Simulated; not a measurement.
**How settings change the result for wurtzite SiC, size series (200 atoms)**

Aim: see how far forces, energy, pressure and gap of wurtzite SiC, size series (200 atoms) move when the settings change, and what each change costs.

Calculated with an electronic-structure code; Kohn-Sham DFT, PBE, PAW (set soft_2), plane waves.

### 1. Starting point

The cell holds 200 atoms: 100 Si and 100 C. Its edges and angles: a = 15.380 Å, b = 15.380 Å, c = 10.096 Å, α = 90.0°, β = 90.0°, γ = 120.0°. It derives from SiC (wurtzite), repeated 5×5×2. Wurtzite SiC (a = 3.076 Å, c = 5.048 Å), 5 x 5 x 2 conventional cells; every coordinate displaced by a Gaussian of 0.08 Å.

What the set-up can't give: Sampling is at Γ alone, for a cell whose shortest periodic width is 10 Å.

### 2. Plane-wave single point

The first run fixes the reference, at a cutoff of 420 eV.

Input file input.yaml:

```yaml
crystal:
  lattice:
    - [15.38, 0.0, 0.0]
    - [-7.69, 13.31947, 0.0]
    - [0.0, 0.0, 10.096]
  atoms:
    - { symbol: Si, position: [0.0072, 0.00252, 0.00204] }
    - { symbol: C, position: [0.06298, 0.13689, 0.06488] }
    - { symbol: Si, position: [0.06554, 0.13664, 0.25402] }
    - { symbol: C, position: [0.00401, 0.00547, 0.30757] }
    - { symbol: Si, position: [0.00079, 0.00345, 0.49234] }
    - { symbol: C, position: [0.0732, 0.13752, 0.56027] }
    - { symbol: Si, position: [0.07697, 0.14874, 0.75154] }
    - { symbol: C, position: [0.00134, 0.00285, 0.81427] }
    - { symbol: Si, position: [0.01074, 0.20269, 0.01031] }
    - { symbol: C, position: [0.07422, 0.3262, 0.06461] }
    - { symbol: Si, position: [0.06617, 0.32833, 0.25338] }
    - { symbol: C, position: [0.00073, 0.19843, 0.31816] }
    - { symbol: Si, position: [0.00195, 0.20921, 0.50632] }
    - { symbol: C, position: [0.06051, 0.33428, 0.55802] }
    - { symbol: Si, position: [0.05747, 0.32962, 0.75984] }
    - { symbol: C, position: [0.00452, 0.2085, 0.82131] }
    - { symbol: Si, position: [0.9964, 0.40915, 7.0e-05] }
    - { symbol: C, position: [0.04578, 0.52075, 0.06232] }
    - { symbol: Si, position: [0.06324, 0.53251, 0.26758] }
    - { symbol: C, position: [0.99682, 0.40124, 0.30716] }
    - { symbol: Si, position: [0.00859, 0.41061, 0.49381] }
    - { symbol: C, position: [0.06177, 0.51763, 0.57335] }
    - { symbol: Si, position: [0.05923, 0.53247, 0.73754] }
    - { symbol: C, position: [0.99351, 0.40321, 0.81957] }
    - { symbol: Si, position: [0.00088, 0.6026, 0.98921] }
    - { symbol: C, position: [0.07736, 0.7277, 0.06101] }
    - { symbol: Si, position: [0.0534, 0.7261, 0.25922] }
    - { symbol: C, position: [0.00215, 0.60928, 0.32213] }
    - { symbol: Si, position: [0.98626, 0.59369, 0.50116] }
    - { symbol: C, position: [0.07281, 0.74214, 0.57509] }
    - { symbol: Si, position: [0.07642, 0.74682, 0.76492] }
    - { symbol: C, position: [0.00939, 0.60361, 0.81649] }
    [... 162 atom lines left out ...]
    - { symbol: Si, position: [0.85789, 0.93131, 0.25201] }
    - { symbol: C, position: [0.791, 0.7912, 0.31099] }
    - { symbol: Si, position: [0.79186, 0.78582, 0.49386] }
    - { symbol: C, position: [0.87636, 0.93462, 0.56129] }
    - { symbol: Si, position: [0.87184, 0.93399, 0.74782] }
    - { symbol: C, position: [0.79851, 0.80131, 0.81376] }
kpoints:
  mp_grid: { grid: [1, 1, 1] }
hamiltonian:
  xc: pbe
scf:
  occupations: { method: gaussian, width: 0.025 }
output:
  forces: true
  stress: true
  populations: true
  dos:
    method: { smearing: { sigma: 0.08 } }
    de: 0.1
    projected: { site_lists: { C: [C], Si: [Si] } }
  eigenvalues: true
  write_density: true
  write_potential: true
  volumetric_format: npy
```

Launch:

```sh
> dft run input.yaml --threads 4 --pin off --max-ram 8192MiB --backend cpu --events-out ev --progress --plain --runs-dir out
```

Numbers of over 12 decimals in the logs are rounded to 6 here.

The log of the run:

```text
Engine: dft, x86_64-unknown-linux-gnu
Pseudopotentials: kind: paw
Pseudopotential: Si, paw, valence charge 4, recommended cutoff 420 eV (normal), Si.paw
Pseudopotential: C, paw, valence charge 4, recommended cutoff 420 eV (normal), C.paw
[... 5 lines on functional and potentials left out ...]
Crystal: 200 atoms, lattice volume = 2068.200 Å³
Basis set: ecut = 420 eV, 40401 PW (Γ), exchange–correlation on 216×216×144 points (8 copies of the dense FFT grid, shifted against one another)
Bands: 600, of which v1, the nominal top of the filled ones, is band 400 counted from 1 (399 counted from 0)
Symmetry: 1 space group operations
Space group: P1 (ITA 1), of the structure as read, at distance tolerance 1.3e-4 Å
k-points: 1
[... 5 lines on functional and potentials left out ...]
Initial density: superposition of atomic densities (neutral atoms: chi_scale 0, normalization atom), corrected by the library's trained network
Initial wavefunctions: pseudopotential atomic-orbital guess
Functional: x = pbe(κ = 0.804, μ = 0.219515), c = pbe(β = 0.066725)
SCF iter   1: F=—  HF=-88664.007193 eV  |F-HF|=—  |Δ(HF+E_count)|=         —  Δρ=3.27e-3  dr2=4.56e-1  ethr=1.77e-3  ⟨swp⟩=6.0  Hψ=2765  notcnv=0  defer=92
preconditioner: auto → Resta (q_TF=auto, 2.329 Å⁻¹)  ε∞=4.9  [insulator: Δε(μ)=1.779 eV  Ē_g=11.703 eV  σ=0.025 eV  W_gap=1.00  n_scr=438 (ndim 8)  ℏωp=23.1 eV  f_vac=0.000  D(μ)=0.00/eV (n_scr^D=0)  ε∞_Penn≈4.9]
SCF iter   2: F=—  HF=-88663.945056 eV  |F-HF|=—  |Δ(HF+E_count)|=   6.21e-2  Δρ=1.72e-3  dr2=7.27e-2  ethr=5.70e-5  ⟨swp⟩=3.0  Hψ=910  notcnv=0  defer=195
SCF iter   3: F=—  HF=-88663.940040 eV  |F-HF|=—  |Δ(HF+E_count)|=   5.02e-3  Δρ=5.12e-4  dr2=5.16e-3  ethr=9.09e-6  ⟨swp⟩=2.0  Hψ=621  notcnv=0  defer=195
SCF iter   4: F=—  HF=-88663.940174 eV  |F-HF|=—  |Δ(HF+E_count)|=   1.34e-4  Δρ=1.37e-4  dr2=3.75e-4  ethr=6.45e-7  ⟨swp⟩=2.0  Hψ=779  notcnv=0  defer=195
SCF iter   5: F=—  HF=-88663.940211 eV  |F-HF|=—  |Δ(HF+E_count)|=   3.70e-5  Δρ=3.75e-5  dr2=2.43e-5  ethr=4.68e-8  ⟨swp⟩=2.0  Hψ=804  notcnv=0  defer=195
SCF iter   6: F=—  HF=-88663.941480 eV  |F-HF|=—  |Δ(HF+E_count)|=   1.27e-3  Δρ=1.19e-5  dr2=3.33e-6  ethr=3.04e-9  ⟨swp⟩=2.0  Hψ=1000  notcnv=0  defer=196
SCF iter   7: F=—  HF=-88663.941481 eV  |F-HF|=—  |Δ(HF+E_count)|=   4.33e-7  Δρ=3.55e-6  dr2=2.93e-7  ethr=4.16e-10  ⟨swp⟩=2.0  Hψ=803  notcnv=0  defer=196
SCF iter   8: F=-88663.941481 eV  HF=-88663.941481 eV  |F-HF|=2.91e-9  |Δ(HF+E_count)|=   1.02e-7  Δρ=8.91e-7  dr2=1.98e-8  ethr=1.25e-11  ⟨swp⟩=17.0  Hψ=5121  notcnv=0
SCF 1 converged in 8 iterations: F = -88663.941481 eV  dr2 = 1.98e-8
  greatest PAW one-centre occupation: 0.693 electrons in one spin orbital (limit 2), on the C atom at site 127 (counted from 0), in its partial waves of l = 0
SCF converged after 8 iterations
Free energy (F): -88663.941481 eV
Harris-Foulkes:  -88663.941481 eV  (|F-HF|=2.91e-9)
Internal energy: -88663.941481 eV  (E = F + TS)
E sigma→0 (E₀):  -88663.941481 eV
Fermi energy:    10.907206 eV
--- Per-component energies (eV) ---
  E_band       = 2855.057625
  E_kinetic    = 13642.441418
  E_local      = -10856.019797  (includes V_loc(G=0)·N_el)
  E_nonlocal   = 5229.301901
  E_hartree    = 3362.197488
  E_xc         = -10568.875760
  E_vxc        = -10959.282369  (∫ρ·V_xc dr)
  E_paw        = -61213.731435  (= ΣΔE_a)
  E_vpaw       = -925.779438  (= ΣTr[D̂ρ^β])
  E_aug_tail   = 0.001376  (compensation charges beyond the density's cutoff)
  E_ewald      = -28259.256670
  E_smearing   = -0.000000  (= −TS)
  E_closure    = 0.000000  (closes the sum)
  Σ components = -88663.941481   (vs F -88663.941481, Δ=0.00e0)
--- Forces (eV/Å), atoms counted from 1 ---
  atom   1  Si    -2.83614637     0.58742551     0.07661839
  atom   2  C      5.35697068    -2.88292396     0.67883432
  atom   3  Si     1.28811833     0.16234274    -0.86883239
  atom   4  C     -2.94866129    -0.88350333     0.86885315
  atom   5  Si     1.14353539     0.73846267     1.33602468
  atom   6  C     -1.67905088     1.02700614     0.79470220
  atom   7  Si    -1.24200011    -3.54835553    -0.85128639
  atom   8  C      0.46370401     1.41289127     0.31126208
  atom   9  Si    -5.36826659    -0.35786740    -2.39258146
  atom  10  C     -3.05036508     2.96653683     1.40199589
  atom  11  Si    -1.53130381     0.39725077    -1.25303378
  atom  12  C     -0.18336485     0.71694446    -0.16514976
  atom  13  Si    -0.51134717    -4.10175185    -1.25213070
  atom  14  C      2.07925850     1.62080937     1.72712147
[...]
atom 199  Si    -1.11568978     0.13814912    -0.10792597
  atom 200  C     -0.58635625    -1.30286351    -3.21915063
  max |Σ_I F_I| component: 5.25e-6 eV/Å
--- Stress (GPa, compression-positive) ---
        6.860127      -0.067759      -1.366376
       -0.067759      12.403484      -0.065832
       -1.366376      -0.065833       9.069044
  P = ⅓ Tr σ = 9.4442 GPa (94.442 kbar)
--- Band table (eV) ---
  k-point 0: bands = ["-6.3204", "-5.8357", "-5.7717", "-5.6480", [... 584 levels ...], "17.3629", "17.3720", "17.3911", "17.4138", "17.4478", "17.4615", "17.4843", "17.5025", "17.5213", "17.5528", "17.5658", "17.6085"]
--- Löwdin populations: 200 sites ---
  site symbol       q [e]
     0     Si      2.9346
     1      C      5.0356
     2     Si      2.8724
[...]
199      C      5.0103
  spilling = 0.010483 (of n_electrons = 800.000000)
```

Elapsed: 39 s, on 4 threads of Intel Xeon at 2.60GHz (Ice Lake), shared host; peak memory 3.3 GiB; 2.5 min of CPU time.

In the SCF lines HF is the Harris–Foulkes energy and dr2 the Hartree energy of the density residual, in eV; the loop may stop once dr2 is under the threshold and the program's other checks hold. Hψ counts applications of the Hamiltonian.

Read from the output:

```
free energy                                      : -88663.9415 eV
free energy per atom                             : -443.3197 eV/atom
SCF cycles                                       : 8
pressure                                         : 9.444 GPa
r.m.s. force component                           : 2.455 eV/Å
longest force                                    : 11.45 eV/Å
Fermi energy                                     : 10.91 eV
gap (highest filled to lowest empty level) : 1.65 eV
spilling of the projection                       : 0.01048
```

The r.m.s. force component of 2.5 eV/Å and the pressure of 9.4 GPa set the scale for the differences below.

### 3. Functional HSE06

HSE06 mixes in a quarter of exact exchange at short range, which counters self-interaction, at a higher cost.

This step: Kohn-Sham DFT, HSE06, PAW (set soft_2), plane waves.

Edit input.yaml of step 2 so:

```diff
@@ -10,3 +10,3 @@
 hamiltonian:
-  xc: pbe
+  xc: hse06
 scf:
@@ -22,4 +22 @@
   eigenvalues: true
-  write_density: true
-  write_potential: true
-  volumetric_format: npy
```

The log of the run:

```text
Warning: output.stress: scf.convergence.dr2_threshold = 1e-7 eV (the SCF's general default) is looser than the 1.6e-9 eV advised for a printed stress (1e-10 eV for each atom of the cell: 200, of which 16 are counted). What an SCF threshold leaves in a stress goes as its square root, and in the free energy as the threshold itself, and one threshold admits the most on a small cell: [...]
Warning: output.stress: scf.exx.energy_threshold = 1e-6 eV is looser than the 1.6e-7 eV advised for a stress under a hybrid functional (1e-8 eV for each atom of the cell: 200, of which 16 are counted). Every SCF of the exchange loop can meet its threshold on dr2 while the loop round them stops early: [...]
exact exchange: scf.exx.singularity resolves to wigner_seitz, which cuts the screened interaction at the faces of the exchange supercell's Wigner-Seitz cell, so that each pair interacts once, at the shortest of its separations (the periodic images that this leaves out come, [...]
Engine: dft, x86_64-unknown-linux-gnu
Pseudopotentials: kind: paw
Pseudopotential: Si, paw, valence charge 4, recommended cutoff 420 eV (normal), Si.paw
Pseudopotential: C, paw, valence charge 4, recommended cutoff 420 eV (normal), C.paw
Functional definition: HSE06
  parameter a = 0.25
  parameter omega = 0.11/bohr
  exchange = pbe_x - a*pbe_x_sr(omega) + a*exact_x_sr(omega)
  correlation = pbe_c
Error: memory limit exceeded: the `exchange build` phase needs 14.79 GiB against the run's memory maximum of 8.00 GiB (the exchange builds sum over pairs of orbitals there, since a memory limit declined their separable form; under a limit of 9.97 GiB or more they keep it and this SCF can start, though a later check can ask for more); [...]
with nothing else changed it takes a maximum of at least 9.97 GiB: --max-ram 9.97GiB where that set the maximum, else more of the term that did, and with no share typed, where 9.97 GiB is over 0.8 of the host's memory or its container's limit, [...]
```

Elapsed: 53 s, on 4 threads; peak memory 0.4 GiB.

The run ended with an error.

The program's message: “Error: memory limit exceeded: the `exchange build` phase needs 14.79 GiB against the run's memory maximum of 8.00 GiB (the exchange builds sum over pairs of orbitals there, since a memory limit declin …”

The refusal is over memory: the job needs 14.79 GiB where 8.00 GiB were allowed.

### 4. Functional HSE06

After the refusal for memory the run is tried again with basis.xc_grid typed, in the hope of saving memory. Against the reference, the functional becomes HSE06 and the exchange-correlation grid changes.

Edit input.yaml of step 3 so:

```diff
@@ -22 +22,3 @@
   eigenvalues: true
+basis:
+  xc_grid: 1
```

The log of the run:

```text
Warning: output.stress: scf.convergence.dr2_threshold = 1e-7 eV (the SCF's general default) is looser than the 1.6e-9 eV advised for a printed stress (1e-10 eV for each atom of the cell: 200, of which 16 are counted). What an SCF threshold leaves in a stress goes as its square root, and in the free energy as the threshold itself, and one threshold admits the most on a small cell: [...]
Warning: output.stress: scf.exx.energy_threshold = 1e-6 eV is looser than the 1.6e-7 eV advised for a stress under a hybrid functional (1e-8 eV for each atom of the cell: 200, of which 16 are counted). Every SCF of the exchange loop can meet its threshold on dr2 while the loop round them stops early: [...]
exact exchange: scf.exx.singularity resolves to wigner_seitz, which cuts the screened interaction at the faces of the exchange supercell's Wigner-Seitz cell, so that each pair interacts once, at the shortest of its separations (the periodic images that this leaves out come, [...]
Engine: dft, x86_64-unknown-linux-gnu
Pseudopotentials: kind: paw
Pseudopotential: Si, paw, valence charge 4, recommended cutoff 420 eV (normal), Si.paw
Pseudopotential: C, paw, valence charge 4, recommended cutoff 420 eV (normal), C.paw
[... 5 lines on functional and potentials left out ...]
Error: memory limit exceeded: the `exchange build` phase needs 14.64 GiB against the run's memory maximum of 8.00 GiB (the exchange builds sum over pairs of orbitals there, since a memory limit declined their separable form; under a limit of 9.82 GiB or more they keep it and this SCF can start, though a later check can ask for more); [...]
with nothing else changed it takes a maximum of at least 9.82 GiB: --max-ram 9.82GiB where that set the maximum, else more of the term that did, and with no share typed, where 9.82 GiB is over 0.8 of the host's memory or its container's limit, [...]
```

It took 51 s on 4 threads; peak memory 0.4 GiB.

The run ended with an error.

The program's message: “Error: memory limit exceeded: the `exchange build` phase needs 14.64 GiB against the run's memory maximum of 8.00 GiB (the exchange builds sum over pairs of orbitals there, since a memory limit declin …”

The refusal is over memory: the job needs 14.64 GiB where 8.00 GiB were allowed.

### 5. Functional r2SCAN (500 eV)

The meta-GGA r2SCAN uses the kinetic energy density as well as the density and its gradient. Besides, the cutoff goes from 420 to 500 eV.

This step: Kohn-Sham DFT, r2SCAN, PAW (set soft_2), plane waves.

Edit input.yaml of step 4 so:

```diff
@@ -10,3 +10,3 @@
 hamiltonian:
-  xc: hse06
+  xc: r2scan
 scf:
@@ -22,3 +22 @@
   eigenvalues: true
-basis:
-  xc_grid: 1
```

The log of the run:

```text
[...]
Crystal: 200 atoms, lattice volume = 2068.200 Å³
Basis set: ecut = 500 eV, 52513 PW (Γ), exchange–correlation on 480×480×300 points (64 copies of the dense FFT grid, shifted against one another)
Bands: 600, of which v1, the nominal top of the filled ones, is band 400 counted from 1 (399 counted from 0)
Symmetry: 1 space group operations
[...]
k-points: 1
[...]
SCF iter   1: F=—  HF=-89075.543615 eV  |F-HF|=—  |Δ(HF+E_count)|=         —  Δρ=6.84e-3  dr2=1.21e0  dr2_τ=2.07e1  ethr=1.77e-3  ⟨swp⟩=6.0  Hψ=2766  notcnv=0  defer=105
[...]
SCF iter   7: F=—  HF=-89079.823251 eV  |F-HF|=—  |Δ(HF+E_count)|=   2.01e-6  Δρ=4.13e-6  dr2=3.96e-7  dr2_τ=4.39e-8  ethr=1.02e-9  ⟨swp⟩=2.0  Hψ=804  notcnv=0  defer=196
SCF iter   8: F=-89079.823251 eV  HF=-89079.823251 eV  |F-HF|=1.83e-9  |Δ(HF+E_count)|=   1.23e-7  Δρ=9.14e-7  dr2=1.86e-8  dr2_τ=1.91e-9  ethr=1.25e-11  ⟨swp⟩=15.0  Hψ=3668  notcnv=0
SCF 1 converged in 8 iterations: F = -89079.823251 eV  dr2 = 1.86e-8
[...]
SCF converged after 8 iterations
Free energy (F): -89079.823251 eV
[...]
Internal energy: -89079.823251 eV  (E = F + TS)
E sigma→0 (E₀):  -89079.823251 eV
Fermi energy:    10.985048 eV
[...]
Σ components = -89079.823251   (vs F -89079.823251, Δ=0.00e0)
--- Forces (eV/Å), atoms counted from 1 ---
  atom   1  Si    -2.99701803     0.59100271     0.10547543
  atom   2  C      5.47711000    -2.90159335     0.61986389
  atom   3  Si     1.31046548     0.13107510    -0.90071235
  atom   4  C     -2.95040638    -0.96569702     0.98388107
[...]
atom 200  C     -0.57046105    -1.38014074    -3.19815341
  max |Σ_I F_I| component: 4.57e-5 eV/Å
--- Stress (GPa, compression-positive) ---
        3.583573      -0.099191      -1.278410
       -0.099188       8.856548      -0.078237
       -1.278410      -0.078235       5.780948
  P = ⅓ Tr σ = 6.0737 GPa (60.737 kbar)
--- Band table (eV) ---
[...]
--- Löwdin populations: 200 sites ---
  site symbol       q [e]
     0     Si      2.8866
     1      C      5.0789
     2     Si      2.8222
[...]
199      C      5.0537
  spilling = 0.011101 (of n_electrons = 800.000000)
```

It took 77 s on 4 threads; peak memory 6.6 GiB.

The program notes that it cut back its work space to fit the memory limit.

Forces differ from the reference by 89 meV/Å r.m.s., 3.6 % of their size; the pressure by -3.4 GPa and the gap by +0.31 eV. It took 77 s and 8 cycles; the reference's time can't be set against it, since the two runs asked for unlike analyses.

### 6. Functional LDA

LDA has no gradient correction and tends to overbind.

This step: Kohn-Sham DFT, LDA, PAW (set soft_2), plane waves.

Edit input.yaml of step 5 so:

```diff
@@ -10,3 +10,3 @@
 hamiltonian:
-  xc: r2scan
+  xc: lda
 scf:
```

The log of the run:

```text
[...]
Crystal: 200 atoms, lattice volume = 2068.200 Å³
Basis set: ecut = 420 eV, 40401 PW (Γ)
Bands: 600, of which v1, the nominal top of the filled ones, is band 400 counted from 1 (399 counted from 0)
Symmetry: 1 space group operations
[...]
k-points: 1
[...]
SCF iter   1: F=—  HF=-85169.242099 eV  |F-HF|=—  |Δ(HF+E_count)|=         —  Δρ=7.48e-3  dr2=1.37e0  ethr=1.77e-3  ⟨swp⟩=6.0  Hψ=2765  notcnv=0  defer=92
[...]
SCF iter   7: F=—  HF=-85168.821826 eV  |F-HF|=—  |Δ(HF+E_count)|=   5.00e-7  Δρ=4.46e-6  dr2=5.40e-7  ethr=7.61e-10  ⟨swp⟩=2.0  Hψ=803  notcnv=0  defer=196
SCF iter   8: F=-85168.821826 eV  HF=-85168.821826 eV  |F-HF|=9.56e-9  |Δ(HF+E_count)|=   7.48e-8  Δρ=1.08e-6  dr2=2.60e-8  ethr=1.25e-11  ⟨swp⟩=14.0  Hψ=3805  notcnv=0
SCF 1 converged in 8 iterations: F = -85168.821826 eV  dr2 = 2.60e-8
[...]
SCF converged after 8 iterations
Free energy (F): -85168.821826 eV
[...]
Internal energy: -85168.821826 eV  (E = F + TS)
E sigma→0 (E₀):  -85168.821826 eV
Fermi energy:    10.628477 eV
[...]
Σ components = -85168.821826   (vs F -85168.821826, Δ=0.00e0)
--- Forces (eV/Å), atoms counted from 1 ---
  atom   1  Si    -2.83379156     0.56728367     0.10704787
  atom   2  C      5.24178284    -2.79329929     0.63034788
  atom   3  Si     1.24946483     0.14394272    -0.85863589
  atom   4  C     -2.85514537    -0.89222530     0.89815048
[...]
atom 200  C     -0.54679737    -1.29708063    -3.09862728
  max |Σ_I F_I| component: 1.92e-4 eV/Å
--- Stress (GPa, compression-positive) ---
       -0.755734      -0.101485      -1.279417
       -0.101485       4.446202      -0.069775
       -1.279417      -0.069775       1.494582
  P = ⅓ Tr σ = 1.7284 GPa (17.284 kbar)
--- Band table (eV) ---
[...]
--- Löwdin populations: 200 sites ---
  site symbol       q [e]
     0     Si      2.9595
     1      C      5.0116
     2     Si      2.8990
[...]
199      C      4.9861
  spilling = 0.010367 (of n_electrons = 800.000000)
```

Elapsed: 35 s, on 4 threads; peak memory 3.1 GiB; 2.2 min of CPU time.

Forces differ from the reference by 64 meV/Å r.m.s., 2.6 % of their size; the pressure by -7.7 GPa and the gap by -0.077 eV.

[end of part 1 of 2]

[Logs are printed without paths, hosts, clocks, repeated set-up lines and the standing remarks that a program may print on its own settings, such as how far it seeks lower states.]

[Hosts, paths, dates, database ids (printed as entryN), source tags and the programs' standing remarks are cut or masked in the printed files.]
